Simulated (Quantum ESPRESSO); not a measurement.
# GaN (2H polytype, cell built by hand): band edges, effective masses and transport, part 5 of 7

Aim: where do the bands of GaN (2H polytype, cell built by hand) have their extrema, how heavy are electrons and holes, and what Seebeck coefficient follows?

Quantum ESPRESSO 7.5; DFT PBEsol, scalar-relativistic, plane waves, GBRV ultrasoft pseudopotentials.

So far, gap on the ground-state mesh (eV): step 2 (a first look on a coarse mesh) 1.82; step 3 (relaxing the structure) 1.91. The relaxed cell has a = 3.181, c = 5.183 Å (conventional setting).

## (6) Bands along a path

The levels are followed along a path through the zone.

A path through the symmetry points, for the eye.

bands.in reads:

```
&CONTROL
  verbosity = 'high'
  calculation = 'bands'
  prefix      = 'x'
  outdir      = './tmp'
  pseudo_dir  = './pseudo'
/
&SYSTEM
  nbnd = 34
  ibrav       = 0
  nat         = 4
  ntyp        = 2
  ecutwfc     = 45.0
  ecutrho     = 270.0
  occupations = 'fixed'
/
&ELECTRONS
  diago_full_acc = .true.
  diago_thr_init = 1.0d-9
  conv_thr         = 1.0d-12
  mixing_beta      = 0.7
  electron_maxstep = 100
/
ATOMIC_SPECIES
 Ga     69.7230  Ga.upf
 N      14.0070  N.upf
CELL_PARAMETERS angstrom
     3.181046653    0.000000000    0.000000000
    -1.590523326    2.754867212    0.000000000
     0.000000000    0.000000000    5.183039764
ATOMIC_POSITIONS crystal
 Ga     0.333333333   0.666666667  -0.000796120
 Ga     0.666666667   0.333333333   0.499203880
 N      0.333333333   0.666666667   0.375796119
 N      0.666666667   0.333333333   0.875796120
K_POINTS crystal
 75
   0.000000000  0.000000000  0.000000000 1
   0.062500000  0.000000000  0.000000000 1
   0.125000000  0.000000000  0.000000000 1
   0.187500000  0.000000000  0.000000000 1
   0.250000000  0.000000000  0.000000000 1
   0.312500000  0.000000000  0.000000000 1
   0.375000000  0.000000000  0.000000000 1
   0.437500000  0.000000000  0.000000000 1
      [... 67 more points cut here ...]
```

On the command line:

```
> OMP_NUM_THREADS=1 mpirun -n 4 pw.x -nk 4 -in bands.in > bands.out
```

The log of the run:

```text
[banner, memory and clock lines left out]
Program PWSCF v.7.5

     Atomic positions and unit cell read from directory:
     ./tmp/x.save/

     Message from routine setup:
     using ibrav=0 with symmetry is DISCOURAGED, use correct ibrav instead

     G-vector sticks info

     bravais-lattice index     =            0
     lattice parameter (alat)  =       6.0113  a.u.
     unit-cell volume          =     306.5151 (a.u.)^3
     number of atoms/cell      =            4
     number of atomic types    =            2
     number of electrons       =        48.00
     number of Kohn-Sham states=           34
     kinetic-energy cutoff     =      45.0000  Ry
     charge density cutoff     =     270.0000  Ry
     Exchange-correlation= SLA  PW   PSX  PSC
                           (   1   4  10   8   0   0   0)

     celldm(1)=   6.011307  celldm(2)=   0.000000  celldm(3)=   0.000000
     celldm(4)=   0.000000  celldm(5)=   0.000000  celldm(6)=   0.000000

     crystal axes: (cart. coord. in units of alat)
               a(1) = (   1.000000   0.000000   0.000000 )
               a(2) = (  -0.500000   0.866025   0.000000 )
               a(3) = (   0.000000   0.000000   1.629350 )

     reciprocal axes: (cart. coord. in units 2 pi/alat)
               b(1) = (  1.000000  0.577350 -0.000000 )
               b(2) = (  0.000000  1.154701  0.000000 )
               b(3) = (  0.000000 -0.000000  0.613742 )

     PseudoPot. # 1 for Ga read from file:
     ./pseudo/Ga.upf
     Pseudo is Ultrasoft + core correction, Zval = 19.0
     Using radial grid of  871 points,  6 beta functions with:
                l(1) =   0
                l(2) =   0
                l(3) =   1
                l(4) =   1
                l(5) =   2
                l(6) =   2
     Q(r) pseudized with  8 coefficients,  rinner =    1.250   1.250   1.250
                                                       1.250   1.250

     PseudoPot. # 2 for N  read from file:
     ./pseudo/N.upf
     Pseudo is Ultrasoft + core correction, Zval =  5.0
     Using radial grid of  729 points,  4 beta functions with:
                l(1) =   0
                l(2) =   0
                l(3) =   1
                l(4) =   1
     Q(r) pseudized with  8 coefficients,  rinner =    0.900   0.900   0.900

     atomic species   valence    mass     pseudopotential
     Ga               19.00    69.72300     Ga( 1.00)
     N                 5.00    14.00700     N ( 1.00)

     12 Sym. Ops. (no inversion) found ( 6 have fractional translation)

   Cartesian axes

     site n.     atom                  positions (alat units)
         1        Ga     tau(   1) = (  -0.0000000   0.5773503  -0.0012972  )
         2        Ga     tau(   2) = (   0.5000000   0.2886751   0.8133781  )
         3        N      tau(   3) = (  -0.0000000   0.5773503   0.6123036  )
         4        N      tau(   4) = (   0.5000000   0.2886751   1.4269788  )

   Crystallographic axes

     site n.     atom                  positions (cryst. coord.)
         1        Ga     tau(   1) = (  0.3333333  0.6666667 -0.0007961  )
         2        Ga     tau(   2) = (  0.6666667  0.3333333  0.4992039  )
         3        N      tau(   3) = (  0.3333333  0.6666667  0.3757961  )
         4        N      tau(   4) = (  0.6666667  0.3333333  0.8757961  )

     number of k points=    75
                       cart. coord. in units 2pi/alat
        k(    1) = (   0.0000000   0.0000000   0.0000000), wk =   0.0266667
        k(    2) = (   0.0625000   0.0360844   0.0000000), wk =   0.0266667
        k(    3) = (   0.1250000   0.0721688   0.0000000), wk =   0.0266667
        k(    4) = (   0.1875000   0.1082532   0.0000000), wk =   0.0266667
        k(    5) = (   0.2500000   0.1443376   0.0000000), wk =   0.0266667
        k(    6) = (   0.3125000   0.1804220   0.0000000), wk =   0.0266667
        [...]

                       cryst. coord.
        k(    1) = (   0.0000000   0.0000000   0.0000000), wk =   0.0266667
        k(    2) = (   0.0625000   0.0000000   0.0000000), wk =   0.0266667
        k(    3) = (   0.1250000   0.0000000   0.0000000), wk =   0.0266667
        k(    4) = (   0.1875000  -0.0000000   0.0000000), wk =   0.0266667
        k(    5) = (   0.2500000   0.0000000   0.0000000), wk =   0.0266667
        k(    6) = (   0.3125000   0.0000000   0.0000000), wk =   0.0266667
        [...]

     Dense  grid:    22971 G-vectors     FFT dimensions: (  32,  32,  54)

     Smooth grid:    12467 G-vectors     FFT dimensions: (  25,  25,  48)

     Dynamical RAM for                 wfc:       0.81 MB

     Dynamical RAM for     wfc (w. buffer):       0.81 MB

     Dynamical RAM for           str. fact:       0.70 MB

     Dynamical RAM for           local pot:       0.00 MB

     Dynamical RAM for          nlocal pot:       1.24 MB

     Dynamical RAM for                qrad:       2.64 MB

     Dynamical RAM for          rho,v,vnew:       2.32 MB

     Dynamical RAM for           G-vectors:       1.41 MB

     Dynamical RAM for          h,s,v(r/c):       0.21 MB

     Dynamical RAM for          <psi|beta>:       0.03 MB

     Dynamical RAM for                 psi:       1.62 MB

     Dynamical RAM for                hpsi:       1.62 MB

     Dynamical RAM for                spsi:       1.62 MB

     Dynamical RAM for      wfcinit/wfcrot:       1.65 MB

     Dynamical RAM for           addusdens:      16.73 MB

     The potential is recalculated from file :
     ./tmp/x.save/charge-density

     Starting wfcs are   32 randomized atomic wfcs +    2 random wfcs

     Band Structure Calculation
     Davidson diagonalization with overlap

     Computing kpt #:     1  of    19 on this pool

     Computing kpt #:     2  of    19 on this pool

     Computing kpt #:     3  of    19 on this pool

     Computing kpt #:     4  of    19 on this pool

     Computing kpt #:     5  of    19 on this pool

     Computing kpt #:     6  of    19 on this pool

     Computing kpt #:     7  of    19 on this pool

     Computing kpt #:     8  of    19 on this pool

     Computing kpt #:     9  of    19 on this pool

     Computing kpt #:    10  of    19 on this pool

     Computing kpt #:    11  of    19 on this pool

     Computing kpt #:    12  of    19 on this pool

     Computing kpt #:    13  of    19 on this pool

     Computing kpt #:    14  of    19 on this pool

     Computing kpt #:    15  of    19 on this pool

     Computing kpt #:    16  of    19 on this pool

     Computing kpt #:    17  of    19 on this pool

     Computing kpt #:    18  of    19 on this pool

     Computing kpt #:    19  of    19 on this pool

     ethr =  1.00E-09,  avg # of iterations = 25.0

     End of band structure calculation

          k = 0.0000 0.0000 0.0000 (  1545 PWs)   bands (ev):

   -81.6659 -81.6646 -81.6633 -81.6633 -81.6626 -81.6626  -5.1854  -4.2127
    -2.5751  -2.5604  -2.5604  -2.4973  -2.4973  -2.2959  -2.2959  -2.1944
    -2.1944  -0.9509   3.6713   9.7897   9.7897  10.7958  10.8406  10.8406
    12.7459  15.0603  19.9601  20.6747  20.6747  21.5008  22.5094  22.5094
    25.2543  26.3917

          k = 0.0625 0.0361 0.0000 (  1567 PWs)   bands (ev):

   -81.6662 -81.6649 -81.6636 -81.6635 -81.6631 -81.6629  -5.1450  -4.2019
    -2.5723  -2.5544  -2.5476  -2.4931  -2.4893  -2.2994  -2.2965  -2.2017
    -2.1934  -0.9229   3.7283   9.4829   9.7041  10.4472  10.7581  10.8051
    13.1076  15.3230  19.8676  20.3463  20.7824  21.5729  22.2804  22.6001
    24.8776  26.1208

          k = 0.1250 0.0722 0.0000 (  1593 PWs)   bands (ev):

   -81.6663 -81.6654 -81.6640 -81.6637 -81.6635 -81.6634  -5.0294  -4.1726
    -2.5582  -2.5382  -2.5136  -2.4775  -2.4664  -2.3094  -2.2969  -2.2201
    -2.1908  -0.8421   3.8958   8.7149   9.4744   9.6753  10.6367  10.6988
    13.7899  15.9295  19.3893  19.8913  21.0606  21.4936  22.0468  22.8329
    24.0675  25.7696

          k = 0.1875 0.1083 0.0000 (  1583 PWs)   bands (ev):

   -81.6662 -81.6653 -81.6639 -81.6638 -81.6637 -81.6633  -4.8571  -4.1339
    -2.5370  -2.5172  -2.4683  -2.4321  -2.4260  -2.3237  -2.2930  -2.2390
    -2.1873  -0.7174   4.1619   7.7480   8.8154   9.1602  10.4244  10.5329
    14.4867  16.5172  18.6878  19.5632  21.0812  21.3679  22.2076  23.1285
    23.4858  25.7929

     [... levels at further points cut ...]
          k = 0.3333 0.5774 0.0000 (  1572 PWs)   bands (ev):

   -81.6657 -81.6657 -81.6641 -81.6641 -81.6641 -81.6639  -4.0783  -4.0783
    -2.5620  -2.3462  -2.3462  -2.3309  -2.3133  -2.3133  -2.2654  -2.2159
    -0.5090  -0.5090   5.4292   5.4292   5.4547   7.8032   7.8032   8.0633
    15.8419  18.6442  18.6442  19.1565  20.6075  20.6075  23.4069  23.4069
    23.6717  29.2024

     XML data file, pseudopotentials, collected wavefunctions
```

Run time: 15 s. Hardware: 4 MPI ranks of Intel Xeon at 2.70GHz, shared host; peak memory 0.09 GiB.

The electronic bands at the labelled points (eV, zero at the Fermi or highest occupied level of the dense run; v1 is the highest filled band, c1 the lowest empty one):

| point | v4 | v3 | v2 | v1 | c1 | c2 | c3 |
| --- | --- | --- | --- | --- | --- | --- | --- |
| Γ | -1.05 | -0.04 | 0.00 | 0.00 | 1.91 | 4.22 | 9.12 |
| halfway | -2.89 | -2.02 | -0.73 | -0.51 | 4.26 | 5.88 | 7.29 |
| M | -4.28 | -2.79 | -2.26 | -1.02 | 4.95 | 5.52 | 5.95 |
| halfway | -4.30 | -3.60 | -2.42 | -1.92 | 5.48 | 6.54 | 6.59 |
| K | -5.39 | -3.04 | -3.04 | -2.78 | 5.00 | 7.80 | 7.80 |
| halfway | -3.71 | -2.44 | -1.05 | -0.92 | 4.91 | 6.84 | 7.19 |
| Γ | -1.05 | -0.04 | 0.00 | 0.00 | 1.91 | 4.22 | 9.12 |
| halfway | -0.90 | -0.90 | -0.16 | -0.16 | 3.10 | 4.33 | 8.73 |
| A | -0.54 | -0.54 | -0.54 | -0.54 | 4.23 | 4.23 | 8.39 |
| halfway | -2.12 | -2.12 | -1.31 | -1.31 | 5.18 | 5.18 | 7.59 |
| L | -1.98 | -1.98 | -1.93 | -1.93 | 4.31 | 4.31 | 7.71 |
| halfway | -3.26 | -3.26 | -1.62 | -1.62 | 5.28 | 5.28 | 8.04 |
| H | -4.28 | -4.28 | -1.51 | -1.51 | 6.36 | 6.36 | 7.21 |
| halfway | -2.16 | -2.16 | -1.85 | -1.85 | 5.60 | 5.60 | 7.62 |
| A | -0.54 | -0.54 | -0.54 | -0.54 | 4.23 | 4.23 | 8.39 |
| jump to L | -1.98 | -1.98 | -1.93 | -1.93 | 4.31 | 4.31 | 7.71 |
| halfway | -3.35 | -2.56 | -1.73 | -1.32 | 4.22 | 4.99 | 7.51 |
| M | -4.28 | -2.79 | -2.26 | -1.02 | 4.95 | 5.52 | 5.95 |
| jump to H | -4.28 | -4.28 | -1.51 | -1.51 | 6.36 | 6.36 | 7.21 |
| halfway | -5.08 | -3.29 | -2.23 | -2.23 | 5.76 | 7.15 | 7.15 |
| K | -5.39 | -3.04 | -3.04 | -2.78 | 5.00 | 7.80 | 7.80 |

The electronic bands as a text plot (rows in eV, shown from -7.2 to 5.9 only):

```
    5.7 |  +++++++++   +++                   +   +++++         +
    5.1 | +   ++++  +++   + +       ++++    +         +   +++   +
    4.6 |+   +               +   +++    ++++           + +
    4.0 |   +              +  +++ +                     +++
    3.5 |  +                     +
    2.9 | +                 +   +
    2.4 |+                   + +
    1.8 |                     +
    1.3 |
    0.7 |
    0.2 |*                   ***
   -0.3 |****              *** *****                    *
   -0.9 |** ******        *   ********                **   **
   -1.4 |***  *   *     **  **      * **    ******   **  **  *
   -2.0 | ***  *   *   *   **    *   *******      ****    *** *
   -2.5 |    **********   ***                     *      ****  *
   -3.1 |  **    *   *  ** *      *         *             *    **
   -3.6 |    *    *** *   *        *         *   *     **     *
   -4.2 |   * ******   *  *         **        ***    **    ***
   -4.7 |    *      * * **        *   *            **        **
   -5.3 |     **********               *          *         *  **
   -5.8 |    *      * ****       *      *        *        **  **
   -6.4 |   * ******      **    *        *  *****        *  **
   -6.9 |***                ****          **             ***
         Γ      M    K        Γ   A       L    H       A|L M|H  K
```

On this path the gap is direct, 1.91 eV, with the valence top at Γ and the conduction bottom at Γ.

[end of part 5 of 7]

[Launcher and loader lines and one remark on files are left out of these logs.]

[Logs are printed without paths, hosts, clocks, repeated set-up lines and the standing remarks that a program may print on its own settings, such as how far it seeks lower states.]

[Hosts, paths, dates, database ids (printed as entryN), source tags and the programs' standing remarks are cut or masked in the printed files.]
